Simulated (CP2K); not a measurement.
# Inner-shell spectrum of 3-acetylthiophene, part 2 of 2

Wanted: line positions and strengths at the S L₂,₃ edge of 3-acetylthiophene.

CP2K 2026.2; core excitations of 3-acetylthiophene by linear-response TDDFT with core-valence separation.

So far. Step 2 (Geometry): The optimisation converged. Bond lengths (Å): C1–C2 1.516, C2–O3 1.233, C2–C4 1.484, C4–C5 1.431, C4–C8 1.387, C5–C6 1.370, C6–S7 1.727, S7–C8 1.708, C–H 1.085 to 1.100. Step 4 (GW2X correction, S L₂,₃ edge): The lowest line over the strength cut lies at 167.07 eV, against 164.15 eV (PBEh(45%), aug-cc-pVDZ).

## 5. Another basis, S L₂,₃ edge

Level of this step: core excitations by linear-response TDDFT with core-valence separation, all-electron GAPW, PBEh(45%), spin-orbit coupling (CP2K).

Changed: basis from aug-cc-pVDZ to 6-31G*.

run.inp

```
&GLOBAL
  PROJECT mol
  RUN_TYPE ENERGY
  PRINT_LEVEL LOW
  PREFERRED_DIAG_LIBRARY SCALAPACK
&END GLOBAL
&FORCE_EVAL
  &DFT
    BASIS_SET_FILE_NAME EMSL_BASIS_SETS
    POTENTIAL_FILE_NAME POTENTIAL
    AUTO_BASIS RI_XAS MEDIUM
    CHARGE 0
    &MGRID
      CUTOFF 300
      REL_CUTOFF 50
      NGRIDS 5
    &END MGRID
    &QS
      METHOD GAPW
    &END QS
    &POISSON
      PERIODIC NONE
      PSOLVER WAVELET
    &END POISSON
    &SCF
      SCF_GUESS ATOMIC
      EPS_SCF 1.0E-07
      MAX_SCF 60
    &END SCF
    &RELATIVISTIC
      METHOD ZORA
      ZORA_TYPE MP
      TRANSFORMATION ATOM
    &END RELATIVISTIC
    &XC
      &XC_FUNCTIONAL
        &HYB_GGA_XC_PBEH
          _BETA 0.45
        &END HYB_GGA_XC_PBEH
      &END XC_FUNCTIONAL
      &HF
        FRACTION 0.45
        &MEMORY
          MAX_MEMORY 4800
        &END MEMORY
      &END HF
    &END XC
    &XAS_TDP
      &DONOR_STATES
        DEFINE_EXCITED BY_INDEX
        ATOM_LIST 7
        STATE_TYPES 2p
        N_SEARCH 12
        LOCALIZE
      &END DONOR_STATES
      TAMM_DANCOFF T
      N_EXCITED 16
      EXCITATIONS RCS_SINGLET
      EXCITATIONS RCS_TRIPLET
      SOC
      GRID S 150 200
      &KERNEL
        RI_REGION 3
        &XC_FUNCTIONAL
          &HYB_GGA_XC_PBEH
            _BETA 0.45
          &END HYB_GGA_XC_PBEH
        &END XC_FUNCTIONAL
        &EXACT_EXCHANGE
          FRACTION 0.45
        &END EXACT_EXCHANGE
      &END KERNEL
    &END XAS_TDP
    &LOCALIZE
    &END LOCALIZE
  &END DFT
  &SUBSYS
    &CELL
      ABC 15 15 15
      PERIODIC NONE
    &END CELL
    &TOPOLOGY
      &CENTER_COORDINATES
      &END CENTER_COORDINATES
    &END TOPOLOGY
    &COORD
      C    -2.257364    0.215288   -0.154314
      C    -1.084276   -0.638327    0.286224
      O    -1.261777   -1.738771    0.814107
      C     0.288501   -0.118932    0.065915
      C     1.463499   -0.840100    0.450141
      C     2.618905   -0.170061    0.143515
      S     2.288342    1.345228   -0.615179
      C     0.600730    1.095008   -0.527820
      H    -3.188180   -0.306386    0.087345
      H    -2.215209    0.406975   -1.236328
      H    -2.241037    1.191327    0.351825
      H     1.421049   -1.812952    0.933180
      H     3.646507   -0.474562    0.316972
      H    -0.079690    1.846267   -0.915583
    &END COORD
    &KIND C
      BASIS_SET 6-31G*
      POTENTIAL ALL
    &END KIND
    &KIND O
      BASIS_SET 6-31G*
      POTENTIAL ALL
    &END KIND
    &KIND S
      BASIS_SET 6-31G*
      POTENTIAL ALL
    &END KIND
    &KIND H
      BASIS_SET 6-31G*
      POTENTIAL ALL
    &END KIND
  &END SUBSYS
&END FORCE_EVAL
```

On the command line:

```
> OMP_NUM_THREADS=2 cp2k.psmp -i run.inp -o run.out
```

Numbers of over 12 decimals in the logs are rounded to 6 here.

Output:

```text
 [... SCF ...]
 Total energy:                                              -706.924913
 [...]
  # Start of calculations for donor state of type 2p for atom   7 of kind S
    The following localized MO(s) have been associated with the donor state(s)
    based on the overlap with the components of a minimal STO basis:
                                             Spin   MO index     overlap(sum)
                                                1         10          1.65884
[...]
1        12      1.000
    Calculations done:
    First singlet XAS excitation energy (eV):                164.319307
    First triplet XAS excitation energy (eV):                164.043333
    First SOC XAS excitation energy (eV):                    163.733833
  !===========================================================================!
  !     End of TDDFPT driven X-rays absorption spectroscopy calculations      !
  !===========================================================================!
 ENERGY| Total FORCE_EVAL ( QS ) energy [hartree]           -706.924913
```

It took 52 s on 2 threads of Arm Neoverse V1, shared host; peak memory 1.8 GiB; 87 s of CPU time.

The lowest line over the strength cut lies at 164.15 eV, against 164.15 eV (PBEh(45%), aug-cc-pVDZ).

```
              atom  energy (eV)  states  strength, one atom
S7 (bonded to 2 C)       164.15       1              0.0032
                         164.48       1              0.0026
                         165.02       2              0.0003
                         165.23       1              0.0025
```

## 6. A changed run, S L₂,₃ edge

In this try the input is made faulty on purpose, to show what that does.

run.inp

```
&GLOBAL
  PROJECT mol
  RUN_TYPE ENERGY
  PRINT_LEVEL LOW
  PREFERRED_DIAG_LIBRARY SCALAPACK
&END GLOBAL
&FORCE_EVAL
  &DFT
    BASIS_SET_FILE_NAME EMSL_BASIS_SETS
    POTENTIAL_FILE_NAME POTENTIAL
    AUTO_BASIS RI_XAS MEDIUM
    CHARGE 0
    &MGRID
      CUTOFF 300
      REL_CUTOFF 50
      NGRIDS 5
    &END MGRID
    &QS
      METHOD GAPW
    &END QS
    &POISSON
      PERIODIC NONE
      PSOLVER WAVELET
    &END POISSON
    &SCF
      SCF_GUESS RESTART
      EPS_SCF 1.0E-07
      MAX_SCF 60
    &END SCF
    &RELATIVISTIC
      METHOD ZORA
      ZORA_TYPE MP
      TRANSFORMATION ATOM
    &END RELATIVISTIC
    &XC
      &XC_FUNCTIONAL
        &HYB_GGA_XC_PBEH
          _BETA 0.45
        &END HYB_GGA_XC_PBEH
      &END XC_FUNCTIONAL
      &HF
        FRACTION 0.45
        &MEMORY
          MAX_MEMORY 4800
        &END MEMORY
      &END HF
    &END XC
    &XAS_TDP
      &DONOR_STATES
        DEFINE_EXCITED BY_INDEX
        ATOM_LIST 7
        STATE_TYPES 2p
        N_SEARCH 12
        LOCALIZE
      &END DONOR_STATES
      TAMM_DANCOFF T
      N_EXCITED 16
      EXCITATIONS RCS_SINGLET
      EXCITATIONS RCS_TRIPLET
      SOC
      GRID S 150 200
      &KERNEL
        RI_REGION 3
        &XC_FUNCTIONAL
          &HYB_GGA_XC_PBEH
            _BETA 0.45
          &END HYB_GGA_XC_PBEH
        &END XC_FUNCTIONAL
      &END KERNEL
    &END XAS_TDP
    &LOCALIZE
    &END LOCALIZE
  &END DFT
  &SUBSYS
    &CELL
      ABC 15 15 15
      PERIODIC NONE
    &END CELL
    &TOPOLOGY
      &CENTER_COORDINATES
      &END CENTER_COORDINATES
    &END TOPOLOGY
    &COORD
      C    -2.257364    0.215288   -0.154314
      C    -1.084276   -0.638327    0.286224
      O    -1.261777   -1.738771    0.814107
      C     0.288501   -0.118932    0.065915
      C     1.463499   -0.840100    0.450141
      C     2.618905   -0.170061    0.143515
      S     2.288342    1.345228   -0.615179
      C     0.600730    1.095008   -0.527820
      H    -3.188180   -0.306386    0.087345
      H    -2.215209    0.406975   -1.236328
      H    -2.241037    1.191327    0.351825
      H     1.421049   -1.812952    0.933180
      H     3.646507   -0.474562    0.316972
      H    -0.079690    1.846267   -0.915583
    &END COORD
    &KIND C
      BASIS_SET aug-cc-pVDZ
      POTENTIAL ALL
    &END KIND
    &KIND O
      BASIS_SET aug-cc-pVDZ
      POTENTIAL ALL
    &END KIND
    &KIND S
      BASIS_SET aug-cc-pVDZ
      POTENTIAL ALL
    &END KIND
    &KIND H
      BASIS_SET aug-cc-pVDZ
      POTENTIAL ALL
    &END KIND
  &END SUBSYS
&END FORCE_EVAL
```

Output:

```text
 [... SCF ...]
 Total energy:                                              -706.982721
 [...]
  # Start of calculations for donor state of type 2p for atom   7 of kind S
    The following localized MO(s) have been associated with the donor state(s)
    based on the overlap with the components of a minimal STO basis:
                                             Spin   MO index     overlap(sum)
                                                1         10          1.66219
[...]
1        12      1.000
    Calculations done:
    First singlet XAS excitation energy (eV):                168.096630
    First triplet XAS excitation energy (eV):                167.991140
    First SOC XAS excitation energy (eV):                    167.638749
  !===========================================================================!
  !     End of TDDFPT driven X-rays absorption spectroscopy calculations      !
  !===========================================================================!
 ENERGY| Total FORCE_EVAL ( QS ) energy [hartree]           -706.982721
```

Run time: 45 s. Hardware: 2 threads; peak memory 3.3 GiB; 82 s of CPU time.

The input has a fault: exact exchange is left out of the kernel though the ground state has it. The lowest line over the strength cut lies at 169.42 eV, against 164.15 eV (PBEh(45%), aug-cc-pVDZ).

Exact exchange in the kernel carries most of the electron–hole attraction. Without it the lines fall back towards bare orbital-energy differences, higher up and mixed.

```
              atom  energy (eV)  states  strength, one atom
S7 (bonded to 2 C)       169.42       1              0.0003
                         169.92       1              0.0005
                         169.99       3              0.0004
                         170.01       1              0.0004
```

## 7. The S L₂,₃ edge level by level

```
           level  exact exchange (%)  S7 (eV)
       PBEh(45%)                  45    164.7
PBEh(45%) + GW2X                  45    167.7
```

First maxima of the broadened partial spectra.

## 8. Summary of results

| Item | Value |
| --- | --- |
| S L₂,₃ edge, leading lines, PBEh(45%) + GW2X | S7 167.56 eV |

In words: Not shown: BHandHLYP + GW2X at the S L₂,₃ edge and BHandHLYP at the S L₂,₃ edge, which gave a spurious low root or one that runs against the share of exact exchange. Lines are vertical, at one geometry, with no vibrational structure. GW2X ionisation energies and lines can be off by 1 to 2 eV either way, and a good line position may hide errors that cancel. Rydberg lines, and the discretised continuum above threshold, depend on the basis and the box.

[Banner, clock and machine lines of the logs are left out without a mark of their own.]

[Logs are printed without paths, hosts, clocks, repeated set-up lines and the standing remarks that a program may print on its own settings, such as how far it seeks lower states.]

[Hosts, paths, dates, database ids (printed as entryN), source tags and the programs' standing remarks are cut or masked in the printed files.]
